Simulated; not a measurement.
Records of electronic-structure calculations.

```cif
data_taau
_symmetry_space_group_name_H-M 'P 1'
_symmetry_Int_Tables_number 1
_cell_length_a 2.8264
_cell_length_b 2.8264
_cell_length_c 38.2465
_cell_angle_alpha 90.000
_cell_angle_beta 90.000
_cell_angle_gamma 120.000
_cell_volume 264.61
loop_
_atom_site_label
_atom_site_type_symbol
_atom_site_fract_x
_atom_site_fract_y
_atom_site_fract_z
_atom_site_occupancy
Au1 Au 0.00000 0.00000 0.14417 1
Ta2 Ta 0.33333 0.66667 0.20510 1
Ta3 Ta 0.66667 0.33333 0.27137 1
Au4 Au 0.00000 0.00000 0.33230 1
_calc_subject 'Is Au-Ta-Ta-Au stack of (111) layers a stable metal?'
_calc_method 'DFT LDA, scalar-relativistic, plane waves, PAW; PAW set soft_1'
_calc_program 'unnamed code'
_calc_settings_of_one_run 'cutoff 420 eV, 9×9×1 k-mesh, Methfessel-Paxton occupations, smearing width 0.2 eV, 3×3×1 q-mesh, PAW set soft 1'
_calc_cost '6 runs, 13 min in all on 4 threads of Arm Neoverse V1, shared host (the runs of this entry)'
_calc_notes 'Values taken over the cell’s volume include its vacuum. The program’s warnings: eigensolver not converged, symmetry narrowed by fft grid and vibrations at or below zero. No spin–orbit coupling, which matters for Au and Ta. The structure is a hand-built model. The structure was built by hand as an ordered model, and its stability against other phases was not tested.'
_calc_phonon_run_of_the_rows_without_a_label_of_their_own 'LDA, q 3×3×1, k 9×9×1'
_calc_softest_mode_on_the_q_mesh '-24.1 cm⁻¹ at q = (0, 0, 0)'
_calc_highest_frequency_solved_or_plainly_interpolated '180 cm⁻¹'
```

[Logs are printed without paths, hosts, clocks, repeated set-up lines and the standing remarks that a program may print on its own settings, such as how far it seeks lower states.]

[Hosts, paths, dates, database ids (printed as entryN), source tags and the programs' standing remarks are cut or masked in the printed files.]
